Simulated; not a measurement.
# Barriers and T(E) in SiC/Mg, part 3 of 5

Is SiC/Mg a contact for electrons or for holes? The semiconductor is SiC zinc blende(111), undoped, with its far face capped by hydrogen, and the metal is Mg hcp(0001), in direct contact. After relaxation the nearest pair at the metal is Mg–Si at 3.00 Å, at a slant. The common net has a side of 3.097 Å, which strains the semiconductor by +0.0 % and the metal by -2.9 %, against typed lattice constants near PBE's. The first steps treat the bulk crystals alone.

PBE DFT, plane waves, PAW files (the session's first sound run).

So far. Step 4 (Relaxation): The largest force component on a free atom ends at 0.0053 eV/Å. At one or more of this run's solves the program warned of density in the dipole ramp over its bound, where dipole, forces and levels can be off.

### Step 5. T(E) from the semiconductor into the metal, atomic planes in the barrier 6, gap between the electrodes 10.01 Å

This step: PBE DFT, plane waves, PAW files; ballistic transmission by layer matching between semi-infinite leads.

System of this step: SiC/Mg. The cell holds 33 atoms: 10 C, 10 Si, 12 Mg and 1 H. Its edges and angles: a = 3.097 Å, b = 3.097 Å, c = 69.578 Å, α = 90.0°, β = 90.0°, γ = 120.0°. Regions: left electrode, 14 atoms (7 C and 7 Si); barrier, 6 atoms (3 C and 3 Si); right electrode, 12 atoms (12 Mg). Vacuum lies along c.

The semiconductor is one lead and the metal the other. The lead's open channels mark its band edges against the Fermi level.

Input file input.yaml:

```yaml
crystal:
  lattice:
    - [3.097, 0.0, 0.0]
    - [-1.5485, 2.6820806755, 0.0]
    - [0.0, 0.0, 69.5778340218]
  atoms:
    - { symbol: C, position: [0.66666667, 0.33333333, 0.1164163863] }
    - { symbol: Si, position: [0.0, 0.0, 0.1255013103] }
    - { symbol: C, position: [0.0, 0.0, 0.1527594611] }
    - { symbol: Si, position: [0.33333333, 0.66666667, 0.1618443851] }
    - { symbol: C, position: [0.33333333, 0.66666667, 0.189102536] }
    - { symbol: Si, position: [0.66666667, 0.33333333, 0.19818746] }
    - { symbol: C, position: [0.66666667, 0.33333333, 0.2254456108] }
    - { symbol: Si, position: [0.0, 0.0, 0.2345305349] }
    - { symbol: C, position: [0.0, 0.0, 0.2617886857] }
    - { symbol: Si, position: [0.33333333, 0.66666667, 0.2708736097] }
    - { symbol: C, position: [0.33333333, 0.66666667, 0.2981317606] }
    - { symbol: Si, position: [0.66666667, 0.33333333, 0.3072166846] }
    - { symbol: C, position: [0.66666667, 0.33333333, 0.3344625622] }
    - { symbol: Si, position: [0.0, 0.0, 0.3435379428] }
    - { symbol: C, position: [0.0, 0.0, 0.3707909459] }
    - { symbol: Si, position: [0.33333333, 0.66666667, 0.3798559726] }
    - { symbol: C, position: [0.33333333, 0.66666667, 0.4071290057] }
    - { symbol: Si, position: [0.66666667, 0.33333333, 0.4161468214] }
    - { symbol: C, position: [0.66666667, 0.33333333, 0.4434434118] }
    - { symbol: Si, position: [0.0, 0.0, 0.452800233] }
    - { symbol: Mg, position: [0.33333333, 0.66666667, 0.4873780044] }
    - { symbol: Mg, position: [0.0, 0.0, 0.5245018761] }
    - { symbol: Mg, position: [0.33333333, 0.66666667, 0.5614388359] }
    - { symbol: Mg, position: [0.0, 0.0, 0.598989326] }
    - { symbol: Mg, position: [0.33333333, 0.66666667, 0.636539816] }
    - { symbol: Mg, position: [0.0, 0.0, 0.6740903061] }
    - { symbol: Mg, position: [0.33333333, 0.66666667, 0.7116407961] }
    - { symbol: Mg, position: [0.0, 0.0, 0.7491912862] }
    - { symbol: Mg, position: [0.33333333, 0.66666667, 0.7867417763] }
    - { symbol: Mg, position: [0.0, 0.0, 0.8242922663] }
    - { symbol: Mg, position: [0.33333333, 0.66666667, 0.8618427564] }
    - { symbol: Mg, position: [0.0, 0.0, 0.8993932464] }
    - { symbol: H, position: [0.66666667, 0.33333333, 0.1006067536] }
kpoints:
  mp_grid: { grid: [12, 12, 1] }
scf:
  occupations: { method: fermi_dirac, width: 0.1 }
  max_iter: 150
hamiltonian:
  xc: pbe
efield:
  axis: 3
  dipole_correction: true
output:
  transmission:
    kmesh: [18, 18]
    e_range: [-2.5, 2.5]
    de: 0.05
    leads: [[5, 7], [26, 28]]
  dos: { projected: true, e_range: [-6, 5], de: 0.05 }
  write_potential: true
  write_density: true
  volumetric_format: npy
  elf: true
```

The run is started by

```bash
dft run input.yaml --threads 4 --pin off --max-ram 10240MiB --backend cpu --events-out ev --progress --plain --runs-dir out
```

Numbers of over 12 decimals in the logs are rounded to 6 here.

The program printed:

```text
[...]
Crystal: 33 atoms, lattice volume = 577.942 Å³
Basis set: ecut = 420 eV, 11261 PW (Γ)
Bands: 134, of which v1, the nominal top of the filled ones, is band 101 counted from 1 (100 counted from 0)
Symmetry: 6 space group operations
[...]
k-points: 19 of 144 (time reversal used)
[...]
SCF iter   1: F=—  HF=-31972.278336 eV  |F-HF|=—  |Δ(HF+E_count)|=         —  Δρ=2.82e-3  dr2=3.10e0  ethr=1.77e-3  p=-0.061 e·Å  D=-1.90e-2 V/Å  ΔV_dip=1.32 eV  dr2_dipole=1.25e0  V_vac-E_F(+/−)=3.72/2.45 eV  ⟨swp⟩=10.3  Hψ=13834  notcnv=0  defer=212
[...]
SCF iter  15: F=-31972.216910 eV  HF=-31972.216910 eV  |F-HF|=1.51e-8  |Δ(HF+E_count)|=   8.42e-9  Δρ=1.02e-6  dr2=2.17e-8  ethr=4.98e-11  p=-0.025 e·Å  D=-7.84e-3 V/Å  ΔV_dip=0.55 eV  dr2_dipole=9.27e-11  V_vac-E_F(+/−)=3.65/3.16 eV  ⟨swp⟩=18.8  Hψ=10839  notcnv=0
[...]
SCF 1 converged in 15 iterations: F = -31972.216910 eV  dr2 = 2.17e-8
[...]
transmission: 204 of 2035 steps passed
transmission: 409 of 2035 steps passed
[...]
transmission: 2035 of 2035 steps passed
WARN: The output density's exchange-correlation potential varies sharply where the density is thin. Do not read a vacuum level from v_tot or v_xc, or from such a field of the output density. On a cell that repeats whose density bears no net charge and no dipole along the vacuum's axis use v_es (v_loc + v_h of the components); under efield.dipole_correction with no amplitude use v_es + v_field, which holds any externa [...]
SCF converged after 15 iterations
Free energy (F): -31972.216910 eV
[...]
Internal energy: -31972.029563 eV  (E = F + TS)
E sigma→0 (E₀):  -31972.123236 eV
Entropy (-TS):   -0.187347 eV (-5.677 meV/atom)
Fermi energy:    5.924305 eV
Dipole field:    D = -0.007832 V/Å  (p = -0.025016 e·Å, saw-weighted, corrected)
Work function:   Φ+ = 3.6530 eV (in doubt: plateau slope 3.2e-1 eV/Å)   Φ− = 3.1555 eV
[...]
--- Band table (eV; the first three rows and the last of 19) ---
  k-point 0: bands = [... 97 lower, 4.8000, 4.8000, 4.9188, 4.9188, 5.2198, 6.0476, 6.9190, 7.8095, ... 29 higher]
  k-point 1: bands = [... 97 lower, 4.6085, 4.6422, 4.7449, 4.8475, 5.3344, 6.1665, 7.0381, 7.9286, ... 29 higher]
  k-point 2: bands = [... 97 lower, 4.4482, 4.5328, 4.6383, 4.7793, 5.6831, 6.5167, 7.3838, 8.2685, ... 29 higher]
  k-point 18: bands = [... 97 lower, 5.7828, 5.8545, 5.9235, 5.9648, 6.1201, 6.1399, 6.1464, 6.4308, ... 29 higher]
--- Transmission ---
  basis      : 73 plane waves across, 55 finite elements along
  points     : 37, standing for a mesh of 18 x 18
  energies   : 101 from -2.500000 to 2.500000 eV about the Fermi level, 0.050000 eV apart; the leads are filled to 0.000000 eV, and channels, transmission and decay are at 0.000000 eV
  crystal 0  : C1Si1, at the sites [5, 7], period 2.5287 Å, over 24.02 Å; its Hamiltonian steps by up to 6.9 meV
    offset         : up to 0.0000 Å between an atom of the period and one for which it stands
    channels       : 0.000000e0 a spin
    conductance    : none, the energies end too early or step too widely for 300 K: set another output.transmission.e_range or a lower de, or, where they end at an eighth of basis.ecutwfc, a higher one
    slowest decay  : 0.1459 /Å at (0.5000, 0.0000)
  crystal 1  : Mg2, at the sites [26, 28], period 5.2254 Å, over 26.13 Å; its Hamiltonian steps by up to 8.2 meV
[...]
channels       : 8.734568e-1 a spin
[...]
slowest decay  : 0.0152 /Å at (0.1667, 0.1667)
  junction   : crystal 0 to crystal 1, 19.48 to 46.29 Å
    transmission   : 0.000000e0 a spin
[...]
```

Run time: 3 min. Hardware: 4 threads of Arm Neoverse V1, shared host; peak memory 2.7 GiB.

This step gave:

```
free energy                                         : -31972.2169 eV
Fermi energy                                        : 5.924 eV
level to which the leads are filled                 : 0 eV from the Fermi level
transmission at the Fermi level (a spin, zone mean) : 0
channels of the lower lead                          : 0
channels of the upper lead                          : 0.8735
potential step in the lower lead                    : 6.9 meV
potential step in the upper lead                    : 8.2 meV
```

One spin. The transmission, zone mean by energy, zero at the Fermi level:

```
energy (eV)  transmission, zone mean
     -2.400                    0.579
     -2.200                    0.495
     -2.000                    0.386
     -1.800                    0.271
     -1.600                    0.161
     -1.400                   0.0649
     -1.200                   0.0215
     -1.000                        0
     -0.800                        0
     -0.600                        0
     -0.400                        0
     -0.200                        0
      0.000                        0
      0.200                        0
      0.400                  0.00424
      0.600                   0.0325
      0.800                   0.0644
      1.000                    0.103
      1.200                    0.135
      1.400                    0.192
      1.600                    0.224
      1.800                    0.238
      2.000                    0.312
      2.200                    0.342
      2.400                    0.412
```

One spin. The open channels, zone mean by energy, zero at the Fermi level:

```
energy (eV)  lower lead  upper lead
      -2.50        1.41       0.818
      -2.35        1.35       0.873
      -2.25        1.30       0.873
      -2.10        1.05       0.920
      -1.95       0.824       0.929
      -1.80       0.657       0.944
      -1.70       0.583       0.907
      -1.55       0.435       0.910
      -1.40       0.306       0.948
      -1.30       0.213        1.00
      -1.15       0.120       0.966
      -1.00           0        1.02
      -0.90           0       0.929
      -0.75           0       0.948
      -0.60           0       0.836
      -0.45           0       0.769
      -0.35           0       0.799
      -0.20           0       0.892
      -0.05           0       0.873
       0.00           0       0.873
       0.05           0       0.855
       0.20           0       0.929
       0.35     0.00926       0.954
       0.45      0.0278       0.972
       0.60      0.0648        1.05
       0.75      0.0648        1.32
       0.90       0.120        1.25
       1.00       0.139        1.27
       1.15       0.176        1.25
       1.30       0.213        1.25
       1.40       0.269        1.32
       1.55       0.306        1.29
       1.70       0.343        1.29
       1.80       0.343        1.19
       1.95       0.472        1.28
       2.10       0.528        1.28
       2.25       0.528        1.45
       2.35       0.602        1.48
       2.50       0.602        1.47
```

Projected DOS an atom over height of the atomic layer and energy from the Fermi level. Layers: H C Si C Si C Si C Si C Si C Si C Si C Si C Si C Si Mg Mg Mg Mg Mg Mg Mg Mg Mg Mg Mg Mg; projections on atoms miss part of the total, and the computed bands can run out at the top of the range; a column is the mean of 3 neighbouring layers, the last of those left over.

Values in states/eV, 22 rows by 11 columns, each cell a mean:
```
0.256 0.253 0.333 0.273 0.333 0.294 0.317 0.032 0.028 0.027 0.031
0.277 0.307 0.361 0.315 0.356 0.284 0.301 0.039 0.042 0.042 0.049
0.221 0.282 0.360 0.304 0.363 0.276 0.301 0.052 0.054 0.055 0.056
0.170 0.164 0.205 0.175 0.206 0.178 0.269 0.064 0.061 0.055 0.059
0.150 0.138 0.149 0.127 0.146 0.136 0.217 0.076 0.080 0.090 0.067
0.053 0.111 0.123 0.109 0.129 0.110 0.175 0.086 0.085 0.077 0.086
0.027 0.078 0.084 0.078 0.085 0.075 0.160 0.087 0.078 0.077 0.099
0.012 0.045 0.059 0.047 0.059 0.054 0.161 0.128 0.095 0.098 0.120
0.003 0.015 0.028 0.026 0.028 0.026 0.110 0.166 0.147 0.143 0.143
0.000 0.000 0.001 0.001 0.003 0.012 0.098 0.154 0.145 0.142 0.120
0.000 0.000 0.000 0.000 0.001 0.012 0.100 0.124 0.118 0.119 0.118
0.001 0.001 0.001 0.002 0.003 0.020 0.125 0.112 0.130 0.134 0.168
0.132 0.147 0.100 0.175 0.092 0.141 0.188 0.163 0.201 0.201 0.229
0.190 0.333 0.245 0.376 0.231 0.344 0.308 0.220 0.257 0.253 0.274
0.281 0.564 0.377 0.535 0.378 0.509 0.387 0.262 0.260 0.268 0.280
0.340 0.632 0.418 0.607 0.435 0.595 0.396 0.271 0.275 0.268 0.296
0.330 0.630 0.467 0.614 0.465 0.632 0.425 0.258 0.287 0.288 0.267
0.354 0.638 0.499 0.608 0.462 0.614 0.454 0.229 0.239 0.236 0.257
0.292 0.579 0.447 0.543 0.457 0.554 0.443 0.253 0.285 0.294 0.260
0.340 0.484 0.372 0.462 0.398 0.474 0.427 0.214 0.220 0.215 0.224
0.331 0.335 0.316 0.372 0.303 0.370 0.376 0.175 0.196 0.196 0.171
0.416 0.334 0.335 0.378 0.333 0.418 0.370 0.159 0.153 0.154 0.158
```
Columns: height of the atomic layer (Å) from 7.94 to 60.0 (not evenly spaced); rows upwards: energy from the Fermi level (eV) from -6 to 5.

Valence density in the ca plane at fractional y = 0.000, with atoms of Si and C and Mg within 0.2 Å of it. It is the smooth field of the valence electrons, not physical close to the nuclei.

Ten even steps from '0' (0.0 e/Å³) to '9' (1.8 e/Å³), each cell a mean:
```
00000000000000000000011101358984100000000011
00000000000000000000012221124553100011100012
00000000000000000000012221011222101122211112
00000000000000000000112210000111111244311122
00000000000000000000012211001121111233211122
00000000000000000000012221112332100112110112
00000000000000000000012211236863100000000012
00000000000000000000011001369984100000000011
```
Columns run along c (16.0 Å, from fractional 0.00 to 0.23 of the cell), rows up along a (3.1 Å). Atoms in or near the plane, at fractional coordinates: Si at (0.13, 0.00), C at (0.15, 0.00).

Electrostatic potential energy in the ca plane at fractional y = 0.000, with atoms of Si and C and Mg within 0.2 Å of it. With pseudopotentials it is smooth inside the atoms' cores, unlike the true potential.

Values in eV, 5 rows by 16 columns, each cell a mean:
```
  9   9   9   9   9   9   9  -5 -37  -7 -26   6   8   6   6 -23
  9   9   9   9   9   9   9   5  -1   6   1   3   6   1   6   1
  9   9   9   9   9   9   9   6   5   7   0   0   4  -3   5   5
  9   9   9   9   9   9   9   3 -11   3  -2   5   7   3   6  -5
  9   9   9   9   9   9   9  -9 -43 -13 -36   6   9   7   5 -29
```
Columns run along c (16.0 Å, from fractional 0.01 to 0.24 of the cell; values clipped at the 3rd and 97th percentile), rows up along a (3.1 Å). Atoms in or near the plane, at fractional coordinates: Si at (0.13, 0.00), C at (0.15, 0.00), Si at (0.23, 0.00).

ELF in the ca plane at fractional y = 0.000, with atoms of Si and C and Mg within 0.2 Å of it. It is the smooth field of the valence electrons, not physical close to the nuclei.

Ten even steps from '0' (0.00) to '9' (0.91), each cell a mean:
```
00000000000000000001332249963674000011001332
00000000000000000012577446778974112443113577
00000000000000001333688732357863246887324688
00000000000000024554577620124433468998435677
00000000000000013444578621136653357998434678
00000000000000000113688644578973124675223688
00000000000000000002464248876874001222102454
00000000000000000001222359940474000000001212
```
Columns run along c (16.0 Å, from fractional 0.01 to 0.24 of the cell), rows up along a (3.1 Å). Atoms in or near the plane, at fractional coordinates: Si at (0.13, 0.00), C at (0.15, 0.00), Si at (0.23, 0.00).

The semiconductor's channels close between -1.10 and +0.35 eV. In the worse lead the potential repeats within 8.2 meV, which the program lets pass. At one or more of this run's solves the program warned of density in the dipole ramp over its bound, where dipole, forces and levels can be off.

[end of part 3 of 5]

[Logs are printed without paths, hosts, clocks, repeated set-up lines and the standing remarks that a program may print on its own settings, such as how far it seeks lower states.]

[Hosts, paths, dates, database ids (printed as entryN), source tags and the programs' standing remarks are cut or masked in the printed files.]
